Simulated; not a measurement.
## What other settings do to the phonons of RbSe4F (built on the sites of a database entry of RbClO4)

Which inputs matter for the phonons of RbSe4F (built on the sites of a database entry of RbClO4), and which break the run?

Program: an electronic-structure code. Level of theory: DFT LDA, scalar-relativistic, plane waves, norm-conserving pseudopotentials. Results are calculated unless marked as measured.

The structure was built from a prototype and need not be the compound's stable phase.

## 1. The structure

It takes space group F-43m (No. 216, cubic). The conventional cell has a = 8.956 Å, b = 8.956 Å, c = 8.956 Å, α = 90.00°, β = 90.00°, γ = 90.00°. Nearest to Rb lie 12 Se at 3.67 Å. Nearest to F lie 4 Se at 2.22 Å. Se has 1 F at 2.22 Å and 3 Se at 2.71 Å and 3 Rb at 3.67 Å nearest. Farther neighbours and most contacts between anions are not listed.

## 2. Linear response at the zone centre

The cell comes from relaxations at this level that are not shown. The zone centre is the only wavevector solved here; it holds the modes that light can see, as far as symmetry allows. No field response is asked, since the mesh shows no gap.

File input.yaml:

```yaml
crystal:
  lattice:
    - [0.0, 4.4778237089, 4.4778237089]
    - [4.4778237089, 0.0, 4.4778237089]
    - [4.4778237089, 4.4778237089, 0.0]
  atoms:
    - { symbol: Rb, position: [0.5, 0.5, 0.5] }
    - { symbol: F, position: [0.0, 0.0, 0.0] }
    - { symbol: Se, position: [0.1431048228, 0.1431048228, 0.1431048228] }
    - { symbol: Se, position: [0.5706855315, 0.1431048228, 0.1431048228] }
    - { symbol: Se, position: [0.1431048228, 0.1431048228, 0.5706855315] }
    - { symbol: Se, position: [0.1431048228, 0.5706855315, 0.1431048228] }
kpoints:
  mp_grid: { grid: [8, 8, 8] }
hamiltonian:
  xc: lda
  pseudopotentials: { kind: nc }
scf:
  occupations: { method: methfessel_paxton, width: 0.2 }
output:
  eigenvalues: true
phonons:
  method: dfpt
```

On the command line:

```console
$ dft run input.yaml --threads 4 --pin off --max-ram 14336MiB --backend cpu --events-out ev --progress --plain --runs-dir out
```

The program printed:

```text
Engine: dft, x86_64-unknown-linux-gnu
Pseudopotentials: kind: nc
Pseudopotential: Rb, nc, valence charge 9, recommended cutoff 571.439111 eV (normal), Rb.nc.paw (PseudoDojo's, or run here from an input of PseudoDojo's: the run reads no file of this project's for it)
Pseudopotential: F, nc, valence charge 7, recommended cutoff 1142.878222 eV (normal), F.nc.paw (PseudoDojo's, or run here from an input of PseudoDojo's: the run reads no file of this project's for it)
Pseudopotential: Se, nc, valence charge 16, recommended cutoff 1170.089609 eV (normal), Se.nc.paw (PseudoDojo's, or run here from an input of PseudoDojo's: the run reads no file of this project's for it)
Functional definition: SPW92
  exchange = slater_x
  correlation = pw_c
Crystal: 6 atoms, lattice volume = 179.569 Å³
Basis set: ecut = 1170.089609 eV, 16361 PW (Γ), exchange–correlation on 144×144×144 points (8 copies of the dense FFT grid, shifted against one another)
Bands: 48, of which v1, the nominal top of the filled ones, is band 40 counted from 1 (39 counted from 0)
Symmetry: 24 space group operations
k-points: 150 of 512 (irreducible under 2 space group operations, time reversal used)
Non-local potential: Rb, projectors of the file, l = 0: 2, l = 1: 2, l = 2: 2
Non-local potential: F, projectors of the file, l = 0: 2, l = 1: 2, l = 2: 1
Non-local potential: Se, projectors of the file, l = 0: 2, l = 1: 2, l = 2: 2
Initial density: superposition of atomic densities (chi_scale 0.1, normalization cell, long waves kept (reshape's long-wave potential 0.00 eV rms))
Initial wavefunctions: pseudopotential atomic-orbital guess
Functional: x = slater, c = lda
SCF iter   1: F=—  HF=-14613.120763 eV  |F-HF|=—  |Δ(HF+E_count)|=         —  Δρ=2.54e-1  dr2=1.64e2  ethr=3.10e-3  ⟨swp⟩=8.4  Hψ=31931  notcnv=0
preconditioner: auto → LDOS  [metal: Δε(μ)=0.000 eV  Ē_g=10.608 eV  σ=0.200 eV  W_gap=0.00  n_scr=50 (ndim 8)  ℏωp=17.1 eV  f_vac=0.201  D(μ)=9.69/eV (n_scr^D=88)  β→1.0]
SCF iter   2: F=—  HF=-14598.200372 eV  |F-HF|=—  |Δ(HF+E_count)|=    1.49e1  S|Δr|=    0.00e0  Δρ=6.03e-2  dr2=1.53e1  ethr=3.10e-3  ⟨swp⟩=5.0  Hψ=17610  notcnv=0  defer=402
SCF iter   3: F=—  HF=-14595.485135 eV  |F-HF|=—  |Δ(HF+E_count)|=    2.72e0  S|Δr|=    0.00e0  Δρ=2.37e-2  dr2=2.21e0  ethr=3.10e-3  ⟨swp⟩=4.2  Hψ=12040  notcnv=0  defer=264
SCF iter   4: F=—  HF=-14594.973526 eV  |F-HF|=—  |Δ(HF+E_count)|=   5.12e-1  S|Δr|=    0.00e0  Δρ=8.86e-3  dr2=2.16e-1  ethr=2.76e-3  ⟨swp⟩=2.0  Hψ=9453  notcnv=0  defer=262
SCF iter   5: F=—  HF=-14594.943082 eV  |F-HF|=—  |Δ(HF+E_count)|=   3.04e-2  S|Δr|=    0.00e0  Δρ=2.96e-3  dr2=2.08e-2  ethr=2.70e-4  ⟨swp⟩=2.0  Hψ=8810  notcnv=0  defer=262
SCF iter   6: F=—  HF=-14594.938376 eV  |F-HF|=—  |Δ(HF+E_count)|=   4.71e-3  S|Δr|=    0.00e0  Δρ=3.96e-4  dr2=2.43e-4  ethr=2.60e-5  ⟨swp⟩=2.1  Hψ=10139  notcnv=0  defer=255
SCF iter   7: F=—  HF=-14594.938345 eV  |F-HF|=—  |Δ(HF+E_count)|=   3.06e-5  S|Δr|=    0.00e0  Δρ=2.14e-4  dr2=1.32e-4  ethr=3.04e-7  ⟨swp⟩=2.4  Hψ=10268  notcnv=0  defer=255
SCF iter   8: F=—  HF=-14594.938299 eV  |F-HF|=—  |Δ(HF+E_count)|=   4.59e-5  S|Δr|=    0.00e0  Δρ=5.34e-5  dr2=9.32e-6  ethr=1.65e-7  ⟨swp⟩=2.0  Hψ=7842  notcnv=0  defer=255
SCF iter   9: F=—  HF=-14594.938305 eV  |F-HF|=—  |Δ(HF+E_count)|=   5.66e-6  S|Δr|=    0.00e0  Δρ=7.89e-6  dr2=2.09e-7  ethr=1.17e-8  ⟨swp⟩=2.0  Hψ=8638  notcnv=0  defer=255
SCF iter  10: F=—  HF=-14594.938019 eV  |F-HF|=—  |Δ(HF+E_count)|=   2.86e-4  S|Δr|=    0.00e0  Δρ=1.41e-6  dr2=4.39e-9  ethr=2.61e-10  ⟨swp⟩=2.1  Hψ=10040  notcnv=0  defer=255
SCF iter  11: F=—  HF=-14594.938019 eV  |F-HF|=—  |Δ(HF+E_count)|=  8.73e-10  S|Δr|=    0.00e0  Δρ=1.14e-7  dr2=1.71e-11  ethr=5.49e-12  ⟨swp⟩=2.2  Hψ=10543  notcnv=0  defer=255
SCF iter  12: F=-14594.938019 eV  HF=-14594.938019 eV  |F-HF|=5.46e-12  |Δ(HF+E_count)|=    0.00e0  S|Δr|=    0.00e0  Δρ=4.46e-8  dr2=4.57e-12  ethr=1.00e-12  ⟨swp⟩=18.0  Hψ=47815  notcnv=0
SCF 1 converged in 12 iterations: F = -14594.938019 eV  dr2 = 4.57e-12
DFPT response loops at Γ: preconditioner auto → none (partly filled bands, converged f_vac=0.219); β = 0.50; Broyden in place of MSR1
the response loops of the zone centre start from zero, take more passes and end by a threshold: the memory limit or budget leaves too little room for the subspace of the ground state's own states beside the solves, or none could be made (phonons.method)
SCF converged after 12 iterations
Stability not checked: this state was not tested for a lower state beside it, because cold or Methfessel-Paxton smearing, or corrected tetrahedra, fill the levels in a way that the test cannot read (fill_not_monotonic; see scf.lower_state_search)
Free energy (F): -14594.938019 eV
Harris-Foulkes:  -14594.938019 eV  (|F-HF|=5.46e-12)
Internal energy: -14594.937272 eV  (E = F + TS)
E sigma→0 (E₀):  -14594.937832 eV
Entropy (-TS):   -0.000747 eV (-0.124 meV/atom)
Fermi energy:    5.463188 eV
--- Per-component energies (eV) ---
  E_band       = -1867.908688
  E_kinetic    = 9162.053207
  E_local      = -14602.688355  (includes V_loc(G=0)·N_el)
  E_nonlocal   = -5650.745781
  E_hartree    = 5685.524167
  E_xc         = -2930.919543
  E_vxc        = -2147.576084  (∫ρ·V_xc dr)
  E_ewald      = -6258.160968
  E_smearing   = -0.000747  (= −TS)
  E_closure    = 0.000000  (closes the sum)
  Σ components = -14594.938019   (vs F -14594.938019, Δ=0.00e0)
--- Band table (eV; the first three rows and the last of 150) ---
  k-point 0: bands = [... 36 lower, 2.3888, 2.3888, 6.0552, 6.0552, 6.0552, 7.1495, 7.1495, 7.1495, ... 4 higher]
  k-point 1: bands = [... 36 lower, 2.3869, 2.3869, 5.8744, 5.8744, 6.0587, 6.8791, 7.1690, 7.1690, ... 4 higher]
  k-point 2: bands = [... 36 lower, 2.3997, 2.3997, 5.4715, 5.4715, 6.0671, 6.3560, 7.2032, 7.2032, ... 4 higher]
  k-point 149: bands = [... 36 lower, 2.4892, 2.4892, 4.9396, 4.9396, 5.6375, 6.0790, 7.2362, 7.2362, ... 4 higher]
--- Phonons (Γ-DFPT): 3 representative perturbations + reference, on 150 of 512 k-points (Σ response iterations 27) ---
  k mesh reduced under 2 symmetry operations, with k and −k counted as one. Each operation leaves every solved perturbation unchanged. A smaller set is not used because it would not reduce the number of displacements times k-points to solve
  ASR residual: 1.081e-4 → 0.000e0 eV/Å²; symmetrization residual: 2.526e-5 eV/Å²
  ASR residual per site (eV/Å²): 5.08e-6 1.07e-4 1.08e-4 1.08e-4 1.08e-4 1.08e-4
  Γ frequencies (cm⁻¹): -132.77 -132.77 -132.77 -132.69 -132.69 0.00 0.00 0.00 58.62 58.62 58.62 68.34 68.34 68.34 196.07 196.07 196.07 268.93
  non-analytic LO–TO correction: not included (Born effective charges unavailable; polar crystals: no LO–TO splitting at Γ)
```

Elapsed: 15 min, on 4 threads of Intel Xeon Platinum 8488C (Sapphire Rapids), shared host; peak memory 10 GiB.

In the SCF lines HF is the Harris–Foulkes energy and dr2 the Hartree energy of the density residual, in eV; the loop may stop once dr2 is under the threshold and the program's other checks hold. Hψ counts applications of the Hamiltonian.

Numbers from this step:

* volume per atom: 29.93 Å³
* gap on the k-mesh: 0 eV
* sum-rule residual before enforcement: 1.08e-4 eV/Å²
* point group: -43m
* highest optical mode at the zone centre (no LO-TO term): 268.9 cm⁻¹
* lowest optical zone-centre mode: -132.8 cm⁻¹

Patterns of degenerate modes are one choice out of their space. The modes at Γ (shares of kinetic energy by element, %) (negative means imaginary):

```
mode  frequency (cm⁻¹)  symmetry  Rb %  F %  Se %
   1            -132.8        T2     0   11    89
   2            -132.8        T2     0   11    89
   3            -132.8        T2     0   11    89
   4            -132.7         E     0    0   100
   5            -132.7         E     0    0   100
   6               0.0  acoustic    20    5    75
   7               0.0  acoustic    20    5    75
   8               0.0  acoustic    20    5    75
   9              58.6        T2    80    2    19
  10              58.6        T2    80    2    19
  11              58.6        T2    80    2    19
  12              68.3        T1     0    0   100
  13              68.3        T1     0    0   100
  14              68.3        T1     0    0   100
  15             196.1        T2     0   83    17
  16             196.1        T2     0   83    17
  17             196.1        T2     0   83    17
  18             268.9        A1     0    0   100
```

Displacements in mode 1 (-132.8 cm⁻¹), the largest set to 1:
```
Rb1  0.00  0.01  0.04
F2  -0.08  0.14  1.00
Se3  0.57  0.44 -0.05
Se4 -0.55  0.52  0.04
Se5 -0.42 -0.54 -0.10
Se6  0.43 -0.46 -0.18
```

Displacements in mode 5 (-132.7 cm⁻¹), the largest set to 1:
```
Rb1  0.00  0.00  0.00
F2   0.00  0.00  0.00
Se3  0.82 -1.00  0.18
Se4  0.82  1.00 -0.18
Se5 -0.82  1.00  0.18
Se6 -0.82 -1.00 -0.18
```

Before it was imposed, the acoustic sum rule was missed by 1.1e-4 eV/Å². Small misses are needed for a sound result but don't prove that mesh and cutoff are converged. The lowest optical mode is imaginary, 132.8i cm⁻¹, so the energy falls along it.

## 3. Test: looser force threshold

The change under test: looser force threshold. Small displacements give small forces, which a loose threshold can swamp. Against the base run the input also has finite displacements, to which this key belongs, in place of linear response, in the unit cell and a cap on SCF iterations.

input.yaml: that of step 2 with these lines changed.

```diff
@@ -19,2 +19,3 @@
   occupations: { method: methfessel_paxton, width: 0.2 }
+  max_iter: 100
 output:
@@ -22,2 +23,5 @@
 phonons:
-  method: dfpt
+  method: fd
+  supercell: [1, 1, 1]
+  dr2_threshold: 0.0001
+  amplitude: 0.002
```

The program printed:

```text
Warning: phonons.dr2_threshold = 1e-4 eV is looser than this run's default, which is 1e-7 eV or tighter. The error in the forces grows as the threshold's square root, so leave the key out unless less accurate forces are enough
[...]
Crystal: 6 atoms, lattice volume = 179.569 Å³
Basis set: ecut = 1170.089609 eV, 16361 PW (Γ)
Bands: 48, of which v1, the nominal top of the filled ones, is band 40 counted from 1 (39 counted from 0)
[... 1 set-up line as in the run before ...]
k-points: 29 of 512 (time reversal used)
[...]
SCF iter   1: F=—  HF=-14613.120587 eV  |F-HF|=—  |Δ(HF+E_count)|=         —  Δρ=2.54e-1  dr2=1.64e2  ethr=3.10e-3  ⟨swp⟩=8.5  Hψ=6176  notcnv=0
[...]
SCF iter   8: F=-14594.938013 eV  HF=-14594.938021 eV  |F-HF|=8.13e-6  |Δ(HF+E_count)|=   3.26e-5  S|Δr|=    0.00e0  Δρ=5.14e-5  dr2=8.83e-6  ethr=1.25e-7  ⟨swp⟩=16.7  Hψ=9389  notcnv=0
SCF 1 converged in 8 iterations: F = -14594.938013 eV  dr2 = 8.83e-6
Symmetry: 4 space group operations
k-points: 95 of 512 (time reversal used)
[...]
iter 1 solved again at ethr=9.38e-7 eV; its pass at ethr=3.10e-3 eV (dr2=7.51e-4 eV) is discarded
[...]
SCF iter   2: F=-14594.938013 eV  HF=-14594.938015 eV  |F-HF|=2.46e-6  |Δ(HF+E_count)|=   3.23e-5  S|Δr|=    0.00e0  Δρ=4.07e-5  dr2=3.22e-6  ethr=1.25e-7  ⟨swp⟩=5.8  Hψ=23924  notcnv=0
SCF 2 converged in 2 iterations: F = -14594.938013 eV  dr2 = 3.22e-6
[...]
SCF iter   2: F=-14594.938015 eV  HF=-14594.938018 eV  |F-HF|=3.37e-6  |Δ(HF+E_count)|=   6.43e-6  S|Δr|=    0.00e0  Δρ=4.25e-5  dr2=4.23e-6  ethr=3.33e-8  ⟨swp⟩=7.0  Hψ=21470  notcnv=0
SCF 3 converged in 2 iterations: F = -14594.938015 eV  dr2 = 4.23e-6
Symmetry: 2 space group operations
k-points: 150 of 512 (time reversal used)
[...]
SCF iter   2: F=-14594.938017 eV  HF=-14594.938017 eV  |F-HF|=7.01e-7  |Δ(HF+E_count)|=   8.06e-6  S|Δr|=    0.00e0  Δρ=2.28e-5  dr2=1.10e-6  ethr=4.05e-8  ⟨swp⟩=5.2  Hψ=36872  notcnv=0
SCF 4 converged in 2 iterations: F = -14594.938017 eV  dr2 = 1.10e-6
[...]
SCF iter   2: F=-14594.938017 eV  HF=-14594.938018 eV  |F-HF|=4.56e-7  |Δ(HF+E_count)|=   7.30e-6  S|Δr|=    0.00e0  Δρ=2.32e-5  dr2=7.72e-7  ethr=4.24e-8  ⟨swp⟩=5.1  Hψ=32635  notcnv=0
SCF 5 converged in 2 iterations: F = -14594.938017 eV  dr2 = 7.72e-7
WARN: the harmonic batch's force constants are those of the typed 0.002 Å and are not confirmed by those of another step (scf.occupations.method, Limitations): at a shorter step the SCFs' stop would leave too much of the work: a tighter phonons.dr2_threshold lets one be taken
SCF converged after 8 iterations
[...]
Free energy (F): -14594.938013 eV
[...]
Internal energy: -14594.937281 eV  (E = F + TS)
E sigma→0 (E₀):  -14594.937830 eV
Entropy (-TS):   -0.000731 eV (-0.122 meV/atom)
Fermi energy:    5.463405 eV
[...]
--- Forces (eV/Å), atoms counted from 1 ---
  atom   1  Rb    -0.00000000     0.00000000     0.00000000
  atom   2  F     -0.00000000     0.00000000     0.00000000
  atom   3  Se     0.00105656     0.00105656     0.00105656
  atom   4  Se     0.00105656    -0.00105656    -0.00105656
  atom   5  Se    -0.00105656    -0.00105656     0.00105656
  atom   6  Se    -0.00105656     0.00105656    -0.00105656
  max |Σ_I F_I| component: 6.16e-16 eV/Å
--- Band table (eV; the first three rows and the last of 29) ---
  k-point 0: bands = [... 36 lower, 2.3883, 2.3883, 6.0557, 6.0557, 6.0557, 7.1495, 7.1495, 7.1495, ... 4 higher]
  k-point 1: bands = [... 36 lower, 2.3864, 2.3864, 5.8748, 5.8748, 6.0591, 6.8790, 7.1690, 7.1690, ... 4 higher]
  k-point 2: bands = [... 36 lower, 2.3996, 2.3996, 5.4718, 5.4718, 6.0675, 6.3558, 7.2031, 7.2031, ... 4 higher]
  k-point 28: bands = [... 36 lower, 2.5949, 2.7825, 4.8525, 4.9002, 5.3347, 5.8547, 6.6677, 7.1173, ... 4 higher]
--- Phonons: 4 displaced members + reference (amplitude 0.002 Å, Σ member SCF iterations 8) ---
  symmetry images taken by loose's conditions (phonons.symmetry_images: auto; settled by the asymmetry read); asymmetry of the core-correction force 3.5e-11 eV/Å at the most on a site, 1.4e-10 eV/Å summed over every site of the supercell
  ASR residual: 1.177e0 → 0.000e0 eV/Å²; symmetrization residual: 4.658e-2 eV/Å²
  largest component of a force at the reference: 1.1e-3 eV/Å
  ASR residual per site (eV/Å²): 1.18e0 4.23e-1 8.27e-2 8.27e-2 8.27e-2 8.27e-2
[...]
density of states and harmonic sums: on the 12×12×12 q-mesh, interpolated from the force constants of a 1×1×1 supercell (no non-analytic term)
  largest difference from the sums on the solved wave vectors: F 2.46e-1 eV, S 3.13e-4 and C_V 7.74e-5 eV/K
  zero-point energy: 0.074916 eV/cell   skipped modes (ω ≤ 0): 525, of them read as no rigid motion or as one in doubt: 522 (7.219e0 modes/cell left out, lowest -145.69 cm⁻¹)   left out of the sums: 4.01e-1 of the cell's modes: C_V's classical limit lies that fraction below 3 k_B per atom; for a crystal, a wire or a layer, F and S can be off by more, and a phonons.interpolated_qmesh denser along its periods is the remedy for the sampling
```

Wall time 2.7 min (4 threads); peak memory 3.5 GiB; 10 min of CPU time.

The run finished. A setting was moved off its sound value on purpose, so it serves as a test and not as the result.

The fault put into the input: a force threshold too loose for the displacement.

## 4. What came out

```json
{"highest optical mode at the zone centre (no LO-TO term), base": "269 cm⁻¹", "lowest optical zone-centre mode, base": "-133 cm⁻¹"}
```

With finite displacements and looser force threshold in place of linear response, the modes at Γ move by up to 12.9 cm⁻¹, and the result is not to be trusted. The base run itself has imaginary modes: it ran to its end, but the structure is not a minimum. With no gap, or one that is small against the smearing, the frequencies hang on the k mesh and the smearing, most of all near Kohn anomalies. The starting cell was built on a prototype and not taken from a measurement, so the phase need not exist. These are harmonic frequencies at zero temperature: anharmonic shifts, linewidths and thermal expansion are left out.

[Logs are printed without paths, hosts, clocks, repeated set-up lines and the standing remarks that a program may print on its own settings, such as how far it seeks lower states.]

[Hosts, paths, dates, database ids (printed as entryN), source tags and the programs' standing remarks are cut or masked in the printed files.]
